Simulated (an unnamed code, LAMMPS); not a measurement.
# Glassy 76SiO2-9BaO-7SrO-4Li2O-4ZrO2 (mol %) (128 atoms): where an added charge goes, part 2 of 4

Does an extra electron or hole in glassy 76SiO2-9BaO-7SrO-4Li2O-4ZrO2 (mol %) (128 atoms) stay spread out, or do the atoms trap it?

unnamed code; Kohn-Sham DFT, PBE, PAW (set soft_2), plane waves.

The cell: 34 Si, 4 Ba, 3 Sr, 4 Li, 2 Zr and 81 O. The quench rate of 30 K/ps is orders of magnitude faster than experiment. The network of bonds at the start is that of the classical potential that made the cell. Only the Γ point is sampled, in a cell whose shortest periodic width is 12 Å. Spin–orbit coupling is left out.

So far. Step 2 (Single point at the start): The r.m.s. force at the start is 1.0 eV/Å. Step 3 (Relaxation): The relaxation converged after 17 steps, 7.29 eV below its start, with a largest force component of 0.047 eV/Å.

**4. Single point at the relaxed geometry**

The electronic structure is read at the final geometry, in a run of its own.

input.yaml

```yaml
crystal:
  lattice:
    - [12.13478, 0.0, 0.0]
    - [0.0, 12.13478, 0.0]
    - [0.0, 0.0, 12.13478]
  atoms:
    - { symbol: Si, position: [0.93293, 0.67481, 0.6898] }
    - { symbol: Si, position: [0.40401, 0.31814, 0.5904] }
    - { symbol: Si, position: [0.98119, 0.08585, 0.22162] }
    - { symbol: Si, position: [0.66181, 0.3026, 0.04539] }
    - { symbol: Si, position: [0.18906, 0.07621, 0.64547] }
    - { symbol: Si, position: [0.68381, 0.77032, 0.13674] }
    [... 116 atom lines left out ...]
    - { symbol: O, position: [0.73803, 0.92871, 0.73323] }
    - { symbol: O, position: [0.87558, 0.82096, 0.43157] }
    - { symbol: O, position: [0.58732, 0.50432, 0.36123] }
    - { symbol: O, position: [0.83285, 0.69532, 0.59996] }
    - { symbol: O, position: [0.8136, 0.56876, 0.00253] }
    - { symbol: O, position: [0.2344, 0.68355, 0.99102] }
kpoints:
  mp_grid: { grid: [1, 1, 1] }
hamiltonian:
  xc: pbe
scf:
  occupations: { method: fixed }
output:
  forces: true
  stress: true
  populations: intrinsic
  dos:
    method: { smearing: { sigma: 0.15 } }
    de: 0.1
    projected: { site_lists: { Ba: [Ba], Li: [Li], O: [O], Si: [Si], Sr: [Sr] } }
  eigenvalues: true
  write_density: true
  write_potential: true
  volumetric_format: npy
```

Command:

```
dft run input.yaml --threads 4 --pin off --max-ram 8192MiB --backend cpu --events-out ev --progress --plain --runs-dir out
```

Numbers of over 12 decimals in the logs are rounded to 6 here.

Log:

```text
[...]
Crystal: 128 atoms, lattice volume = 1786.881 Å³
Basis set: ecut = 420 eV, 35033 PW (Γ), exchange–correlation on 180×180×180 points (8 copies of the dense FFT grid, shifted against one another)
Bands: 492, of which v1, the nominal top of the filled ones, is band 364 counted from 1 (363 counted from 0)
Symmetry: 1 space group operations
[...]
k-points: 1
[...]
SCF iter   1: F=—  HF=-111349.047613 eV  |F-HF|=—  |Δ(HF+E_count)|=         —  Δρ=2.05e-3  dr2=1.05e-1  ethr=1.77e-3  ⟨swp⟩=5.0  Hψ=1922  notcnv=0  defer=124
[...]
SCF iter   9: F=-111349.056749 eV  HF=-111349.056749 eV  |F-HF|=1.79e-8  |Δ(HF+E_count)|=   9.99e-8  Δρ=1.62e-6  dr2=4.53e-8  ethr=1.37e-11  ⟨swp⟩=25.0  Hψ=5449  notcnv=0
SCF 1 converged in 9 iterations: F = -111349.056749 eV  dr2 = 4.53e-8
[...]
SCF converged after 9 iterations
Free energy (F): -111349.056749 eV
[...]
Internal energy: -111349.056749 eV  (E = F + TS)
E sigma→0 (E₀):  -111349.056749 eV
Fermi energy:    4.387465 eV
[...]
--- Forces (eV/Å), atoms counted from 1 ---
  atom   1  Si     0.00051134     0.00138436    -0.00267149
  atom   2  Si    -0.00622705    -0.00380276     0.01005607
  atom   3  Si    -0.01269526    -0.00213398    -0.01724842
  atom   4  Si    -0.00777876    -0.01506481    -0.00745165
  atom   5  Si     0.01430377     0.01797689    -0.00649494
  atom   6  Si    -0.00547414     0.02126666     0.00503601
  atom   7  Si     0.00129495    -0.00942095    -0.01024345
  atom   8  Si    -0.02310549    -0.01349642     0.00228036
  atom   9  Si    -0.00785701    -0.00824597     0.00217593
  atom  10  Si     0.00714741     0.00133029    -0.00902650
  atom  11  Si     0.00162764     0.02556614     0.00416986
  atom  12  Si     0.01651336    -0.00119489    -0.00083731
  atom  13  Si     0.02310615     0.00022117     0.00174350
  atom  14  Si     0.02222120    -0.02126069     0.01337302
[...]
atom 127  O     -0.00436862    -0.00152472     0.00118590
  atom 128  O      0.01198144    -0.00302726    -0.00661648
  max |Σ_I F_I| component: 1.07e-5 eV/Å
--- Stress (GPa, compression-positive) ---
        0.003361      -0.335842      -0.012688
       -0.335841       0.608063       0.020968
       -0.012687       0.020967      -0.016553
  P = ⅓ Tr σ = 0.1983 GPa (1.983 kbar)
--- Band table (eV) ---
[...]
--- intrinsic populations: 128 sites ---
  site symbol       q [e]
     0     Si      2.2732
     1     Si      2.2506
     2     Si      2.2925
[...]
127      O      7.1911
  spilling = -0.000000 (of n_electrons = 728.000000)
```

The job ended after 30 s (4 threads of AMD EPYC 7R13 (Zen 3), shared host; peak memory 2.9 GiB; 1.9 min of CPU time).

Numbers from this run:

```yaml
free_energy: -111349.0567 eV
free_energy_per_atom: -869.9145 eV/atom
scf_cycles: 9
pressure: 0.1983 GPa
r_m_s_force_component: 0.01197 eV/Å
longest_force: 0.06106 eV/Å
fermi_energy: 4.387 eV
spacing_of_highest_filled_and_lowest_empty_level: 3.772 eV
```

Intrinsic-atomic-orbital charges by element:

```
element  coordination  atoms  mean charge (e)  spread  least    most
     Ba           all      4             1.86  0.0093   1.84    1.86
     Li           all      4            0.775  0.0075  0.768   0.786
      O           all     81           -0.943   0.104  -1.21  -0.787
     Si           all     34             1.69  0.0485   1.57    1.75
     Sr           all      3             1.80  0.0096   1.79    1.81
     Zr           all      2             1.58  0.0094   1.57    1.59
```

States in the cell by windows of 1 eV, zero at the Fermi level; the larger projections on atomic orbitals stand beside the total:

```
from (eV)  to (eV)  total   O p  Si p  Ba p
      -14      -12    0.0   0.0   0.0   0.0
      -12      -11   15.6   0.6   0.1  14.7
      -11      -10   12.2   2.8   0.2   7.8
      -10       -9   14.8   9.8   0.8   0.1
       -9       -8   20.3  13.8   1.7   0.1
       -8       -7   24.2  17.5   3.5   0.1
       -7       -6   38.6  29.5   7.4   0.0
       -6       -5   30.5  23.2   4.1   0.1
       -5       -4   63.2  52.0   5.4   0.1
       -4       -3   81.4  71.9   3.7   0.2
       -3       -2   96.5  89.1   2.4   0.2
       -2       -1   83.1  78.3   1.5   0.2
       -1        0   28.4  27.0   0.6   0.0
        0        1    1.1   1.0   0.0   0.0
        1        3    0.0   0.0   0.0   0.0
        3        4    2.0   0.1   0.0   0.0
        4        5   16.6   1.8   1.0   0.0
```

With fixed occupations the program's Fermi level is the highest filled level; weight inside the gap is the broadening of levels at its edges.

Between -26 and -14 eV lie 185 more states.

The stored curve holds about 695 of the 728 electrons; the rest, give or take the few that broadening carries across the Fermi level, lie in deeper levels below its range.

Not all projections were asked for or kept, so they needn't add up to the total.

The levels nearest the highest filled one (over half full), pooled over k-points and spins:

```
level less the highest filled one (eV)  occupation
                                -0.721           2
                                -0.688           2
                                -0.615           2
                                -0.459           2
                                -0.220           2
                                     0           2
                                  3.77           0
                                  4.26           0
                                  4.29           0
                                  4.39           0
                                  4.46           0
                                  4.57           0
```

Electrostatic potential energy in the ab plane at fractional z = 0.348, with atoms of Si and Ba and Zr and O within 0.2 Å of it. With pseudopotentials it is smooth inside the atoms' cores, unlike the true potential.

Values in eV, 13 rows by 16 columns, each cell a mean:
```
  9   6  -8 -23 -12   5   2 -17   3   9   6 -21 -39 -24   3   9
  9   4 -20 -37 -25   2  -1 -24   0   8   7  -8 -24  -9   7  10
 10   8   0  -9  -2   6   3  -4   2   8   9   8   7   8  10  11
 11   8 -20  -3   9   9   7 -13 -25   6   9   9   9   7   9  10
 10   9  -8  -1   5   9  10   2  -8   0   5   8   9   8   7  10
  9   9   8   3 -16  -5  10  10   6  -7   5  10   9   3  -4   5
  2   9   9   8 -17 -10   9   8  -3 -32   0  10   7 -20 -38 -12
-21   3   7   9   6   5   5  -5 -28 -11   8  11   6  -9 -17  -8
 -4 -22  -3   8   8   8   4  -4 -19  -8   2  10   8   7   9   8
  2 -10   0   5   6   9  10   9   8   3   0   9   9  11  11   9
  9   8   6   0 -22  -1  10  11  11  11  11  11  11  11  11  10
  8   9   8   6  -8   4  10  11  11  11  11  11  10  11   7   8
  9   8   7   5   6   8  10  10  10  10   7   2  -6   0 -24  -6
```
Columns run along a (12.1 Å; values clipped at the 3rd and 97th percentile), rows up along b (12.1 Å). Atoms in or near the plane, at fractional coordinates: Si at (0.89, 0.48), Ba at (0.22, 0.89), Zr at (0.78, 0.94), O at (0.50, 0.70), O at (0.30, 0.53), O at (0.46, 0.91), O at (0.59, 0.50).

Valence density in the ab plane at fractional z = 0.348, with atoms of Si and Ba and Zr and O within 0.2 Å of it. It is the smooth field of the valence electrons, not physical close to the nuclei.

Ten steps, logarithmic in the rise over the least value, from '0' (0.0 e/Å³) to '9' (6.2 e/Å³), each cell a mean:
```
1000235554211356642112236888755543
0001366666422589974211137888742211
0002466456532479974111125787632100
0001356666422356642100012344333210
0001234553211233432100001112233210
0012455421101124665310111111222100
0024798631000136898531234321111100
0025798642100136898532345432112110
0013566432210013565432334321234431
1001223345542101123443221111245542
1000012468985200125776310001245542
3211001369985210146998520012333333
6642001246764211246887420123432346
8863111123333344444554211245654457
7753222221123566543333211246654346
4443332221113566543455431235542113
2345543211011333323567642112210001
2345543222111111112467642100000001
1234433345532000001133321000000000
1112223478863100000001000000000000
0000012478863100100001111000011111
1000001245542100000012332110134542
2100000112110000000023554322358874
2100011221000012111123454555468975
```
Columns run along a (12.1 Å), rows up along b (12.1 Å). Atoms in or near the plane, at fractional coordinates: Si at (0.89, 0.48), Ba at (0.22, 0.89), Zr at (0.78, 0.94), O at (0.50, 0.70), O at (0.30, 0.53), O at (0.46, 0.91), O at (0.59, 0.50).

The highest filled and lowest empty levels differ by 3.77 eV (at Γ alone); a semilocal functional tends to put such gaps too low. In a disordered cell it changes from sample to sample, and tail or defect levels can set it. Mean intrinsic-atomic-orbital charges: Ba +1.86, Li +0.78, O -0.94, Si +1.69, Sr +1.80, Zr +1.58 e.

**5. An extra electron, atoms held**

The electron count changes by one with the atoms held: a vertical process, on a uniform background, with spin and a narrow Fermi–Dirac smearing. Its energy against the neutral cell hangs on the program's zero of potential.

input.yaml

```yaml
crystal:
  lattice:
    - [12.13478, 0.0, 0.0]
    - [0.0, 12.13478, 0.0]
    - [0.0, 0.0, 12.13478]
  atoms:
    [... the 128 atom lines of step 4 ...]
total_charge: -1
kpoints:
  mp_grid: { grid: [1, 1, 1] }
hamiltonian:
  xc: pbe
scf:
  occupations: { method: fermi_dirac, width: 0.01 }
  lower_state_search: "off"
output:
  forces: true
  stress: true
  populations: true
  dos:
    method: { smearing: { sigma: 0.1 } }
    de: 0.1
    projected: { site_lists: { Ba: [Ba], Li: [Li], O: [O], Si: [Si], Sr: [Sr] } }
  eigenvalues: true
  write_density: true
  write_potential: true
  volumetric_format: npy
magnetization:
  spin_polarized: true
  initial_magnetization: 1
```

Log:

```text
[...]
Crystal: 128 atoms, lattice volume = 1786.881 Å³
Basis set: ecut = 420 eV, 35033 PW (Γ), exchange–correlation on 180×180×180 points (8 copies of the dense FFT grid, shifted against one another)
Bands: 493, of which v1, the nominal top of the filled ones, is band 365 counted from 1 (364 counted from 0)
Symmetry: 1 space group operations
[...]
k-points: 1
[...]
Starting moments: Σ|m| = 1 μB on 128 of 128 sites
[...]
SCF iter   1: F=—  HF=-111413.993274 eV  |F-HF|=—  |Δ(HF+E_count)|=         —  Δρ=4.69e-2 (↑4.67e-2 ↓4.69e-2)  dr2=2.31e2  dr2_m=7.15e-2  M=1.000 μB ∫|m|=1.048 μB  β_m=1.00  ethr=3.10e-3  ⟨swp⟩=9.0  Hψ=5528  notcnv=0  defer=193
[...]
spin=Collinear: Resta preconditioning applied to the charge; magnetization (m = ρ↑ − ρ↓) channel mixes plain (no charge-response kernel on spin).
SCF iter   2: F=—  HF=-111367.721165 eV  |F-HF|=—  |Δ(HF+E_count)|=         —  Δρ=2.54e-2 (↑2.54e-2 ↓2.54e-2)  dr2=9.06e1  dr2_m=4.38e-3  M=1.000 μB ∫|m|=1.116 μB  β_m=0.30  ethr=3.10e-3  ⟨swp⟩=3.0  Hψ=2163  notcnv=0  defer=247
[...]
SCF iter   8: F=—  HF=-111340.893523 eV  |F-HF|=—  |Δ(HF+E_count)|=   1.41e-2  Δρ=5.40e-4 (↑5.40e-4 ↓5.22e-4)  dr2=1.81e-2  dr2_m=1.50e-3  M=0.620 μB ∫|m|=0.659 μB  β_m=0.30  ethr=7.15e-6  ⟨swp⟩=2.5  Hψ=1203  notcnv=0  defer=244
[...]
spin-set hold released at iteration 8 (site moments contracting): the magnetisation degrees of freedom join the quasi-Newton model from the next iteration; the mixer history was flushed
SCF iter   9: F=—  HF=-111340.898689 eV  |F-HF|=—  |Δ(HF+E_count)|=   5.17e-3  Δρ=3.95e-4 (↑3.95e-4 ↓3.84e-4)  dr2=9.77e-3  dr2_m=8.08e-4  M=0.610 μB ∫|m|=0.644 μB  β_m=0.65  ethr=2.49e-6  ⟨swp⟩=3.0  Hψ=1268  notcnv=0  defer=244
SCF iter  10: F=—  HF=-111340.909209 eV  |F-HF|=—  |Δ(HF+E_count)|=   1.05e-2  Δρ=8.72e-5 (↑8.72e-5 ↓8.38e-5)  dr2=1.08e-3  dr2_m=2.24e-5  M=0.547 μB ∫|m|=0.573 μB  β_m=0.82  ethr=1.34e-6  ⟨swp⟩=3.5  Hψ=1483  notcnv=0  defer=244
[...]
SCF iter  20: F=-111340.915208 eV  HF=-111340.915208 eV  |F-HF|=1.55e-8  |Δ(HF+E_count)|=   1.25e-6  Δρ=1.15e-6 (↑1.09e-6 ↓1.15e-6)  dr2=8.77e-8  dr2_m=6.46e-9  M=0.013 μB ∫|m|=0.013 μB  β_m=0.80  ethr=1.37e-11  ⟨swp⟩=22.0  Hψ=11088  notcnv=0
SCF iter  21: F=-111340.915208 eV  HF=-111340.915208 eV  |F-HF|=1.80e-9  |Δ(HF+E_count)|=   1.79e-7  Δρ=4.95e-7 (↑4.62e-7 ↓4.95e-7)  dr2=1.97e-8  dr2_m=4.03e-10  M=0.003 μB ∫|m|=0.003 μB  ethr=1.20e-11  ⟨swp⟩=7.0  Hψ=6544  notcnv=0
WARN: the starting moments were not kept: the SCF closed with an absolute magnetisation of 3.3e-3 μB, where they sum to 1 μB in size (128 sites). That is at most 0.1 of that sum. Measured as dr2_m measures the in/out step, that magnetisation stands 4.3e-8 eV from none, [...]
SCF 1 converged in 21 iterations: F = -111340.915208 eV  dr2 = 1.97e-8
[...]
SCF converged after 21 iterations
Magnetization: 0.0032 μB (364.5016 up, 364.4984 down)
Absolute magnetization: 0.0034 μB (∫|ρ↑−ρ↓|, with the PAW one-centre terms)
[...]
Per-site moments (μB) at R_I (Å): [(4.768950507638563e-6, 0.654196), (2.304638260285958e-6, 0.666176), (4.069866536814912e-6, 0.661441), (9.481700406416994e-7, 0.661341), (7.269946516172203e-6, 0.663734), [...]
Free energy (F): -111340.915208 eV
[...]
Internal energy: -111340.901345 eV  (E = F + TS)
E sigma→0 (E₀):  -111340.908277 eV
Entropy (-TS):   -0.013863 eV (-0.108 meV/atom)
Fermi energy:    8.148340 eV
[...]
Σ components = -111340.915208   (vs F -111340.915208, Δ=0.00e0)
--- Forces (eV/Å), atoms counted from 1 ---
  atom   1  Si    -0.02474972     0.20295672     0.01511393
  atom   2  Si    -0.05342983    -0.07651775     0.00594514
  atom   3  Si    -0.00484130    -0.11662980     0.05963999
  atom   4  Si     0.00592168     0.00685122    -0.02427814
[...]
atom 128  O      0.05576935    -0.08703190     0.02370678
  max |Σ_I F_I| component: 7.42e-5 eV/Å
--- Stress (GPa, compression-positive) ---
        0.209239      -0.350753      -0.021870
       -0.350752       0.826995       0.033800
       -0.021869       0.033800       0.153348
  P = ⅓ Tr σ = 0.3965 GPa (3.965 kbar)
--- Band table (eV) ---
[...]
--- Löwdin populations: 128 sites ---
  site symbol       q [e]    m [muB]
     0     Si      2.2641     0.0000
     1     Si      2.2388     0.0000
     2     Si      2.2825     0.0000
[...]
127      O      7.0319     0.0000
  spilling = 0.013071 (of n_electrons = 729.000000)
```

Run time: 1.7 min. Hardware: 4 threads; peak memory 4.8 GiB; 6.7 min of CPU time.

The program notes that starting moments were not kept.

An extra electron, atoms held: the energy stands 8.14 eV above that of the reference. An odd electron should give 1 μB; this run ended with the carrier shared between both spins.

The levels nearest the highest filled one (over half full), pooled over k-points and spins:

```
level less the highest filled one (eV)  occupation
                                 -4.03           1
                                 -3.81           1
                                 -3.81           1
                                     0       0.502
                                1.0e-4       0.498
                                 0.474           0
                                 0.474           0
                                 0.552           0
```

**6. An extra electron, atoms relaxed**

The atoms now respond to the charge; the energy gained comes from screening by the atoms, from trapping if the charge localises, and from any strain left in the reference.

input.yaml, the sections that differ from step 5:

```yaml
output:
  forces: true
relax:
  f_tol: 0.05
  max_steps: 90
# crystal, total_charge, kpoints, hamiltonian, scf, magnetization: as in step 5
```

Log:

```text
[...]
Crystal: 128 atoms, lattice volume = 1786.881 Å³
Basis set: ecut = 420 eV, 35033 PW (Γ), exchange–correlation on 180×180×180 points (8 copies of the dense FFT grid, shifted against one another)
Bands: 493, of which v1, the nominal top of the filled ones, is band 365 counted from 1 (364 counted from 0)
Symmetry: 1 space group operations
[...]
k-points: 1
[...]
Starting moments: Σ|m| = 1 μB on 128 of 128 sites
[...]
SCF iter   1: F=—  HF=-111413.993271 eV  |F-HF|=—  |Δ(HF+E_count)|=         —  Δρ=4.69e-2 (↑4.67e-2 ↓4.69e-2)  dr2=2.31e2  dr2_m=7.15e-2  M=1.000 μB ∫|m|=1.048 μB  β_m=1.00  ethr=3.10e-3  ⟨swp⟩=9.0  Hψ=5528  notcnv=0  defer=193
[...]
SCF iter  18: F=-111340.915202 eV  HF=-111340.915201 eV  |F-HF|=3.55e-7  |Δ(HF+E_count)|=   1.20e-5  Δρ=4.57e-6 (↑4.40e-6 ↓4.57e-6)  dr2=5.57e-7  dr2_m=2.40e-7  M=0.076 μB ∫|m|=0.080 μB  ethr=1.74e-10  ⟨swp⟩=1.0  Hψ=3182  notcnv=0
[...]
SCF 1 converged in 18 iterations: F = -111340.915202 eV  dr2 = 5.57e-7
[...]
relax step   1: F+E_penalty+E_count = -111340.91520157 eV  Δ(F+E_penalty+E_count) = +0.000e0 eV  max|allowed force component| = 2.030e-1 eV/Å  Δτ_max = 0.0000 Å  (18 SCF iters, dr2 threshold 6.25e-5 eV, accepted)
[...]
relax step   2: F+E_penalty+E_count = -111340.90794879 eV  Δ(F+E_penalty+E_count) = +7.253e-3 eV  max|allowed force component| = 2.399e-1 eV/Å  Δτ_max = 0.0908 Å  (17 SCF iters, dr2 threshold 2.58e-6 eV, rejected (line search))
[...]
relax step   3: F+E_penalty+E_count = -111340.92991376 eV  Δ(F+E_penalty+E_count) = -1.471e-2 eV  max|allowed force component| = 9.274e-2 eV/Å  Δτ_max = 0.0315 Å  (22 SCF iters, accepted)
[...]
relax step   4: F+E_penalty+E_count = -111340.86076520 eV  Δ(F+E_penalty+E_count) = +6.915e-2 eV  max|allowed force component| = 3.385e-1 eV/Å  Δτ_max = 0.0642 Å  (18 SCF iters, rejected (line search))
[...]
relax step   5: F+E_penalty+E_count = -111340.93576072 eV  Δ(F+E_penalty+E_count) = -5.847e-3 eV  max|allowed force component| = 3.446e-2 eV/Å  Δτ_max = 0.0123 Å  (14 SCF iters, accepted)
SCF converged after 14 iterations
Magnetization: 0.4464 μB (364.7232 up, 364.2768 down)
Absolute magnetization: 0.4657 μB (∫|ρ↑−ρ↓|, with the PAW one-centre terms)
[...]
Per-site moments (μB) at R_I (Å): [(0.000699559, 0.655662), (0.000283215, 0.666754), (0.00052576, 0.661085), (0.000113129, 0.661102), (0.00101021, 0.665011), [...]
Free energy (F): -111340.935761 eV
[...]
Internal energy: -111340.923963 eV  (E = F + TS)
E sigma→0 (E₀):  -111340.929862 eV
Entropy (-TS):   -0.011798 eV (-0.092 meV/atom)
Fermi energy:    8.108491 eV
[...]
--- Forces (eV/Å), atoms counted from 1 ---
  atom   1  Si     0.01006357    -0.01457847    -0.00845302
  atom   2  Si     0.01151719     0.00102720    -0.00501218
  atom   3  Si    -0.00627799     0.00541186    -0.00339487
  atom   4  Si    -0.00777388     0.00328708    -0.00245056
  atom   5  Si    -0.00131969     0.00154082    -0.00848983
  atom   6  Si    -0.01049601    -0.00541041     0.01576432
  atom   7  Si    -0.00267146    -0.00049376     0.00699653
  atom   8  Si    -0.00058231     0.00443829    -0.00075333
  atom   9  Si    -0.01843052     0.01644089    -0.00491368
  atom  10  Si    -0.00492690     0.00043080     0.00075963
  atom  11  Si    -0.00481815     0.01457083     0.00862268
  atom  12  Si     0.00657402    -0.01017494     0.00447506
  atom  13  Si    -0.01393220    -0.00321375    -0.00498620
  atom  14  Si    -0.00773952    -0.00391723    -0.02923618
[...]
atom 127  O     -0.00451579     0.00060938    -0.00932661
  atom 128  O     -0.00116231     0.01036919    -0.01104977
  max |Σ_I F_I| component: 3.45e-5 eV/Å
--- Relaxed structure (5 steps of the walk, 3 accepted, 0 SCFs on fresh bases) ---
  F+E_penalty+E_count = -111340.93576072 eV   max|allowed force component| = 3.446e-2 eV/Å
  atoms:
    - { symbol: Si, position: [0.932274, 0.675228, 0.689591] }
    - { symbol: Si, position: [0.404030, 0.318053, 0.590208] }
    - { symbol: Si, position: [0.981145, 0.086459, 0.221311] }
    - { symbol: Si, position: [0.661832, 0.302476, 0.045411] }
[...]
- { symbol: O, position: [0.234660, 0.683220, 0.991267] }
```

It took 5 min on 4 threads; peak memory 4.7 GiB; 20 min of CPU time.

The relaxation converged after 5 steps, 0.0206 eV below its start, with a largest force component of 0.034 eV/Å.

An extra electron, atoms relaxed: the energy stands 8.12 eV above that of the reference, with a moment of 0.45 μB. An odd electron should give 1 μB; this run ended with the carrier shared between both spins.

(Continued in part 3 of 4.)

[Logs are printed without paths, hosts, clocks, repeated set-up lines and the standing remarks that a program may print on its own settings, such as how far it seeks lower states.]

[Hosts, paths, dates, database ids (printed as entryN), source tags and the programs' standing remarks are cut or masked in the printed files.]
